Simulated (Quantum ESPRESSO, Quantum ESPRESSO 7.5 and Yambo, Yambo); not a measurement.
# ZrSeS (1T monolayer (Janus)): G0W0 with and without spin-orbit coupling

Wanted: the effect of spin-orbit coupling on the quasiparticle gap of ZrSeS (1T monolayer (Janus)).

Calculated with Quantum ESPRESSO 7.5 and Yambo 5.3.0; PBE and many-body steps on it, plane waves.

### Step 1. Set-up

The cell holds 3 atoms: 1 Zr, 1 S and 1 Se. Its edges and angles: a = 3.748 Å, b = 3.748 Å, c = 16.000 Å, α = 90.0°, β = 90.0°, γ = 120.0°. Vacuum lies along c.

The structure was relaxed with PBE. The runs that relaxed it are not among those shown.

### Step 2. Empty states on the mesh, 6×6×1 mesh, 46 bands

This step: Quantum ESPRESSO 7.5; DFT, PBE, plane waves, norm-conserving pseudopotentials.

The sums over transitions need many empty states on a uniform mesh; this step solves for them.

Input file pw.in:

```
&control
  calculation = 'nscf'
  prefix = 'x'
  outdir = 'o'
  pseudo_dir = 'pseudo'
/
&system
  ibrav = 0
  nat = 3
  ntyp = 3
  ecutwfc = 78.0
  nbnd = 46
  force_symmorphic = .true.
/
&electrons
  conv_thr = 1e-9
  electron_maxstep = 80
  diago_full_acc = .true.
  diago_thr_init = 5e-6
/
ATOMIC_SPECIES
  Zr 91.224 Zr.upf
  S 32.06 S.upf
  Se 78.971 Se.upf
CELL_PARAMETERS angstrom
  3.7479511334 0.0000000002 0.0000000000
  -1.8739755668 3.2458208936 0.0000000000
  0.0000000000 0.0000000000 16.0000000000
ATOMIC_POSITIONS crystal
  Zr 0.0000000000 0.0000000000 0.5051880381
  S 0.3333333333 0.6666666667 0.5917511271
  Se 0.6666666667 0.3333333333 0.4030608348
K_POINTS automatic
  6 6 1 0 0 0
```

Run with:

```
> OMP_NUM_THREADS=1 mpirun -n 4 pw.x -nk 4 -in pw.in > pw.out
```

Output:

```text
Program PWSCF v.7.5 starts

     This program is part of the open-source Quantum ESPRESSO suite
     for quantum simulation of materials; please cite
         "P. Giannozzi et al., J. Phys.:Condens. Matter 21 395502 (2009);
         "P. Giannozzi et al., J. Phys.:Condens. Matter 29 465901 (2017);
         "P. Giannozzi et al., J. Chem. Phys. 152 154105 (2020);
     in publications or presentations arising from this work. More details at

     Atomic positions and unit cell read from directory:
     o/x.save/

     Message from routine setup:
[...]
k =-0.0000 0.3849 0.0000 ( 15259 PWs)   bands (ev):

[...]
6.5719   7.0809   7.7366   8.7461   9.5027   9.8800   9.9166  10.1779
    10.5360  11.3266  11.8479  11.9723  12.1767  12.8755  13.4585  13.7937
    14.2173  14.7226  15.1684  15.6310  15.9959  16.0261

          k = 0.0000-0.5774 0.0000 ( 15304 PWs)   bands (ev):

     [... further k-points ...]

     highest occupied, lowest unoccupied level (ev):    -0.6279    0.1295

     XML data file, pseudopotentials, collected wavefunctions

=------------------------------------------------------------------------------=
   JOB DONE.
=------------------------------------------------------------------------------=
```

It took 10 s on 4 MPI ranks of Arm Neoverse V2, shared host; peak memory 0.62 GiB; 41 s of CPU time.

This step gave:

* gap: 0.7574 eV
* k of the valence top: 0, 0, 0
* k of the conduction bottom: 0, -0.5, 0
* least direct gap: 1.264 eV
* k points computed: 7
* lowest point of the top converged band, above the valence top: 15.53 eV

On this mesh the gap is 0.757 eV.

The density comes from a self-consistent run that is not shown.

### Step 3. Conversion and set-up

This step: Yambo 5.3.0; conversion and set-up on PBE, plane waves, norm-conserving pseudopotentials.

The states are converted to the many-body program's format and the q mesh is built.

Run with:

```
> (cd o/x.save; p2y > p2y.log; mv SAVE ../..); yambo > setup.log
```

Output:

```text
 Yambo, version 5.3.0

 [02] CORE Variables Setup
 =========================

  [02.01] Unit cells
  ==================

  Cell kind             :  HCP
  Atoms in the cell     :  Zr  S  Se
  number of Zr atoms    :  1
  number of S  atoms    :  1
  number of Se atoms    :  1

  List of atomic masses
  Mass of Zr    :  91.22400
  Mass of S     :  32.06000
  Mass of Se    :  78.97100

  List of atomic coordinates    : [cc]
  Zr1       :   0.00000   0.00000  15.27467  order 1
  S1       : -0.48011E-09   4.0891       17.892      order 2
[...]
BZ  Q-points                                      :   36

 K/Q-points units:
 rlu = crystal or reduced units; cc = cartesian coordinates; iku = interal k-units

 Q [1]          [rlu]:  0.000000  0.000000  0.000000
 Q [2]          [rlu]: -0.13730E-16  0.16667       0.0000
 Q [3]          [rlu]: -0.27460E-16  0.33333       0.0000
 Q [4]          [rlu]:  0.41190E-16 -0.50000       0.0000
 Q [5]          [rlu]:  0.166667  0.166667  0.000000
 Q [6]          [rlu]:  0.166667  0.333333  0.000000
 Q [7]          [rlu]:  0.333333  0.333333  0.000000

  [03.01] X indexes
  =================

   [03.01.01] Sigma indexes
   ========================

 [06] Game Over & Game summary
```

Hardware: 1 MPI rank.

### Step 4. Scalar-relativistic

Now the one-shot GW correction: screening in the RPA, then the self-energy of the levels asked for.

This step: G0W0 on PBE, plane waves, norm-conserving pseudopotentials.

Input file gw1.in:

```
HF_and_locXC
gw0
dyson
ppa
em1d
rim_cut
rim_w
RandQpts= 3000000
RandGvec= 100 RL
CUTGeo= "slab z"
RandGvecW= 9 RL
EXXRLvcs= 78 Ry
VXCRLvcs= 312 Ry
Chimod= "HARTREE"
% BndsRnXp
 1 | 46 |
%
NGsBlkXp= 4 Ry
% LongDrXp
 1 | 1 | 0 |
%
% GbndRnge
 1 | 46 |
%
DysSolver= "n"
ExtendOut
PPAPntXp= 27.21138 eV
% QPkrange
 1 | 1 | 16 | 19 |
 4 | 4 | 16 | 19 |
%
```

Run with:

```
> OMP_NUM_THREADS=1 mpirun -n 4 yambo -F gw1.in -J gw1 -C gw1 > gw1.log
```

Output:

```text
 Yambo, version 5.3.0

 [02] CORE Variables Setup
 =========================

  [... cell, symmetries and grids as in the set-up ...]

  [02.05] Energies & Occupations
  ==============================

  [X] === General ===
  [X] Electronic Temperature                        :  0.000000  0.000000 [eV K]
  [X] Bosonic    Temperature                        :  0.000000  0.000000 [eV K]
  [X] Finite Temperature mode                       : no
  [X] El. density                                   :  0.17468E+24 [cm-3]
  [X] Fermi Level                                   : -0.627860 [eV]

  [X] === Gaps and Widths ===
  [X] Conduction Band Min                           :  0.757406 [eV]
  [X] Valence Band Max                              :  0.000000 [eV]
  [X] Filled Bands                                  :  17
  [X] Empty Bands                                   :   18   46
  [X] Direct Gap                                    :  1.264263 [eV]
  [X] Direct Gap localized at k                     :  1
  [X] Indirect Gap                                  :  0.757406 [eV]
  [X] Indirect Gap between kpts                     :   1   4
  [X] Last valence band width                       :  1.872880 [eV]
  [X] 1st conduction band width                     :  1.206504 [eV]

 [03] Transferred momenta grid and indexing
 ==========================================

 IBZ Q-points                                      :   7
 BZ  Q-points                                      :   36

 K/Q-points units:
 rlu = crystal or reduced units; cc = cartesian coordinates; iku = interal k-units

 Q [1]          [rlu]:  0.000000  0.000000  0.000000
 Q [2]          [rlu]: -0.13730E-16  0.16667       0.0000
 Q [3]          [rlu]: -0.27460E-16  0.33333       0.0000
 Q [4]          [rlu]:  0.41190E-16 -0.50000       0.0000
 Q [5]          [rlu]:  0.166667  0.166667  0.000000
 Q [6]          [rlu]:  0.166667  0.333333  0.000000
 Q [7]          [rlu]:  0.333333  0.333333  0.000000

 [04] Coloumb potential Random Integration (RIM)
 ===============================================

 Performing RIM of v_slab

  [04.01] RIM initialization
  ==========================

  * Diagonal components only detected *

  8 x (sBL volume)        :  0.041965 [a.u.]
  sBZ random points       :  3000000
  Points outside the sBZ  :  24001124
  RL volume               :  0.188845 [a.u.]
  Integrated volume       :  0.188836 [a.u.]

  [04.02] RIM integrals
  =====================

  Gamma point sphere radius             :  0.040088 [a.u.]
  Points outside the sphere             :  2398760
  [Int_sBZ(q=0) 1/q^2]*(Vol_sBZ)^(-1/3) =:  7.546339
                                 should be <:  7.795600

  Summary of Coulomb integrals for non-metallic bands |Q|[au] RIM/Bare

  Q [1] 0.100000E-4 0.968025 * Q [2] 0.170728 1.024959
  Q [5] 0.295710 1.031685 * Q [3] 0.341456 1.027770
  Q [6] 0.451704 1.018638 * Q [4] 0.512185 1.015183
  Q [7] 0.591420 1.011376
  Non-periodic chartesian directions : none
  Optical renormalization            :  30.23562 [au]
  Polarizability dimension           : length

 [05] Coloumb potential CutOffslab
 =================================

 Cut directionsZ
 Slab Cutoff:Z
 Symmetry test passed : yes

 [06] Dipoles
 ============

  [06.01] Setup: observables and procedures
  =========================================

  [WARNING] [x,Vnl] slows the Dipoles computation. To neglect it rename the ns.kb_pp file

 [07] Dynamic Dielectric Matrix (PPA)
 ====================================

 [WR./gw1//ndb.pp]---------------------------------------------------------------
  Brillouin Zone Q/K grids (IBZ/BZ)                :    7   36    7   36
  RL vectors                                       :  18355 [WF]
  Coulomb cutoff potential                         : slab z
  Electronic Temperature                           :  0.000000 [K]
  Bosonic    Temperature                           :  0.000000 [K]
  PPA    diel. fun.  energies                      : Perdew, Burke & Ernzerhof(X)+Perdew, Burke & Ernzerhof(C)
[...]
X poles                                          :  100.0000 [o/o]
  RL vectors in the sum                            :  18355
  [r,Vnl] included                                 : yes
  Field direction                                  :  0.707107E-5  0.707107E-5   0.00000
  BZ energy Double Grid                            : no
  BZ energy DbGd points                            : 0
  BZ Q point size factor                           : -1.000000
  X Optical Averaged directions                    : none

 [08] Local Exchange-Correlation + Non-Local Fock
 ================================================

 [VXC] Plane waves :  122137
 [EXS] Plane waves :  15193

 QP @ state[ 1 ] K range:  1  1
 QP @ state[ 1 ] b range:  16  19
 QP @ state[ 2 ] K range:   4   4
 QP @ state[ 2 ] b range:  16  19

 [xc] Functional : Perdew, Burke & Ernzerhof(X)+Perdew, Burke & Ernzerhof(C)
 [xc] LIBXC used to calculate xc functional
  PP Number of Atomic Species                      :  3
  NLCC RL compoments                               :  122137
  PP Number of Atomic Species                      :  3
  NLCC RL compoments                               :  122137

 [xc] E_xc :  -19.90001 [Ha]
      E_xc :  -39.80002 [Ry]

  Local XC kind (lXC) : Perdew, Burke & Ernzerhof(X)+Perdew, Burke & Ernzerhof(C)
  Non-Local XC kind (nlXC) : Hartree-Fock

  Corrections @ K [1] :  [eV]
 <16|nlXC|16> = -16.62550 -0.17998E-17 <16|lXC|16> = -13.92693  0.000000
 <17|nlXC|17> = -16.62550 -0.10748E-16 <17|lXC|17> = -13.92693 -0.18882E-15
 <18|nlXC|18> = -8.631939 -0.17814E-17 <18|lXC|18> = -13.94310  0.000000
 <19|nlXC|19> = -8.631961  0.14633E-17 <19|lXC|19> = -13.94313  0.000000

  Corrections @ K [4] :  [eV]
 <16|nlXC|16> = -16.32137 -0.51584E-17 <16|lXC|16> = -12.83572  0.94408E-16
 <17|nlXC|17> = -16.66375  0.27575E-17 <17|lXC|17> = -13.43753  0.94408E-16
 <18|nlXC|18> = -8.501215  0.28801E-17 <18|lXC|18> = -12.96635  0.000000
 <19|nlXC|19> = -8.657458 -0.17846E-17 <19|lXC|19> = -15.21304  0.000000

 [09] Dyson equation: Newton solver
 ==================================

  [09.01] RIM-W interpolation
  ===========================

  [WARNING] RIM-W works only for 2D semiconductors with slab cutoff
  Found compatible q grid: 2D
  q_min[ 1 ]:  0.16667      0.82011E-11   0.0000     [rlu]
   0.166667  0.083333  0.000000 [iku]
  q_min[ 2 ]:  0.13730E-16  0.16667       0.0000     [rlu]
  -0.10270E-10  0.16667       0.0000     [iku]
  G-vectors :   9
  G-vectors loaded:   63
  Number of interpolated frequencies:  2

  Evaluating coefficients q = 0
  Evaluating coefficients q = 0

  [09.02] RIM-W integrals
  =======================

  8 x (sBL volume)        :  0.041965 [a.u.]
  sBZ random points       :  3000000
  Points outside the sBZ  :  24001124
  RL volume               :  0.188845 [a.u.]
  Integrated volume       :  0.188836 [a.u.]

  [09.03] RIM integrals
  =====================

  Comparison between head Wc = W - v averages: < Wc > [au] RIM-W/RIM

   < -Wc [Q = 1] > 0.372564E-1 0.613188E-4 * < -Wc [Q = 2] > 0.004974 0.004793
   < -Wc [Q = 3] > 0.894809E-3 0.876779E-3 * < -Wc [Q = 4] > 0.302496E-3 0.299263E-3
   < -Wc [Q = 5] > 0.001304 0.001273 * < -Wc [Q = 6] > 0.427552E-3 0.422613E-3
   < -Wc [Q = 7] > 0.202374E-3 0.200970E-3

  Comparison between head Wc = W - v averages: < Wc > [au] RIM-W/RIM

   < -Wc [G = 1,G`=0] > 0.372564E-1 0.613188E-4 * < -Wc [G = 2,G`=0] >-0.002107 0.000000
   < -Wc [G = 3,G`=0] >-0.002107 0.000000 * < -Wc [G = 4,G`=0] > 0.348203E-4  0.00000
   < -Wc [G = 5,G`=0] > 0.348390E-4  0.00000 * < -Wc [G = 6,G`=0] > 0.126554E-3  0.00000
   < -Wc [G = 7,G`=0] > 0.126519E-3  0.00000 * < -Wc [G = 8,G`=0] >-0.326242E-4  0.00000
   < -Wc [G = 9,G`=0] >-0.326178E-4  0.00000

 [10] G0W0 (W PPA)
 =================

 [  GW  ] Bands range     :    1   46
 [GW/PPA] G damping       :  0.100000 [eV]

 QP @ state[ 1 ] K range:  1  1
 QP @ state[ 1 ] b range:  16  19
 QP @ state[ 2 ] K range:   4   4
 QP @ state[ 2 ] b range:  16  19

  Sc/G bands                                       :    1   46
  Sc/G damping                                     :  0.100000 ev
  Sc bands terminator                              : no
  Sx RL components                                 :  15193

  QP @ state[ 1 ] K range                          :  1  1
  QP @ state[ 1 ] b range                          :  16  19
  QP @ state[ 2 ] K range                          :   4   4
  QP @ state[ 2 ] b range                          :  16  19
  GF energies kind                                 : Perdew, Burke & Ernzerhof(X)+Perdew, Burke & Ernzerhof(C)
  GF WF`s kind                                     : Perdew, Burke & Ernzerhof(X)+Perdew, Burke & Ernzerhof(C)
  Xs energies kind                                 : Perdew, Burke & Ernzerhof(X)+Perdew, Burke & Ernzerhof(C)
  Xs WF`s kind                                     : Perdew, Burke & Ernzerhof(X)+Perdew, Burke & Ernzerhof(C)

 [14] Game Over & Game summary
```

This step gave:

| Quantity | Value |
| --- | --- |
| G0W0 gap on the points computed | 2.406 eV |
| starting gap on the mesh | 0.7574 eV |
| k of the valence top | 0, 0, 0 |
| k of the conduction bottom | 0, -0.5, 0 |
| least direct G0W0 gap on the computed points | 3.154 eV |
| Z at the valence top | 0.7464 |
| Z at the conduction bottom | 0.7416 |

The gap on the mesh goes from 0.76 eV to 2.41 eV, a correction of +1.65 eV.

### Step 5. Empty states on the mesh, 6×6×1 mesh, 92 bands

This step: Quantum ESPRESSO 7.5; DFT, PBE with spin-orbit coupling, plane waves, norm-conserving pseudopotentials.

Edit pw.in of step 2 so:

```diff
@@ -11,4 +11,6 @@
   ecutwfc = 78.0
-  nbnd = 46
+  nbnd = 92
   force_symmorphic = .true.
+  noncolin = .true.
+  lspinorb = .true.
 /
```

Run with:

```
> OMP_NUM_THREADS=1 mpirun -n 4 pw.x -nk 4 -in pw.in > pw.out
```

Output:

```text
[banner, memory and clock lines left out]
Program PWSCF v.7.5 starts

     Atomic positions and unit cell read from directory:
     o/x.save/

     Message from routine setup:
     using ibrav=0 with symmetry is DISCOURAGED, use correct ibrav instead

     G-vector sticks info

     bravais-lattice index     =            0
     lattice parameter (alat)  =       7.0826  a.u.
     unit-cell volume          =    1313.5151 (a.u.)^3
     number of atoms/cell      =            3
     number of atomic types    =            3
     number of electrons       =        34.00
[...]
17.6074  17.6074  18.2262  18.2262

          k =-0.0000 0.1925 0.0000 ( 15229 PWs)   bands (ev):

[...]
16.8130  16.8175  17.0668  17.0698

          k =-0.0000 0.3849 0.0000 ( 15259 PWs)   bands (ev):

[...]
12.1725  12.1836  12.8741  12.8789  13.4593  13.4602  13.7938  13.7968
    14.2184  14.2191  14.7236  14.7252  15.1689  15.1696  15.6309  15.6322
    15.9952  15.9957  16.0273  16.0290

          k = 0.0000-0.5774 0.0000 ( 15304 PWs)   bands (ev):

     [... further k-points ...]

     highest occupied, lowest unoccupied level (ev):    -0.5109    0.1336

     XML data file, pseudopotentials, collected wavefunctions
```

Wall time 51 s (4 MPI ranks); peak memory 1.4 GiB.

Numbers from this step:

* gap: 0.6445 eV
* k of the valence top: 0, 0, 0
* k of the conduction bottom: 0, -0.5, 0
* least direct gap: 1.148 eV
* k points computed: 7
* lowest point of the top converged band, above the valence top: 15.43 eV

On this mesh the gap is 0.644 eV.

The density comes from a self-consistent run that is not shown, made with spin-orbit coupling and fully relativistic files.

[end of part 1 of 2]

[Paths, hosts, dates, memory and timing lines, banners, echoed tables and standing remarks are left out of the program output.]

[Logs are printed without paths, hosts, clocks, repeated set-up lines and the standing remarks that a program may print on its own settings, such as how far it seeks lower states.]

[Runs of the session that timed out or met a known fault of the program may be left out.]

[Hosts, paths, dates, database ids (printed as entryN), source tags and the programs' standing remarks are cut or masked in the printed files.]
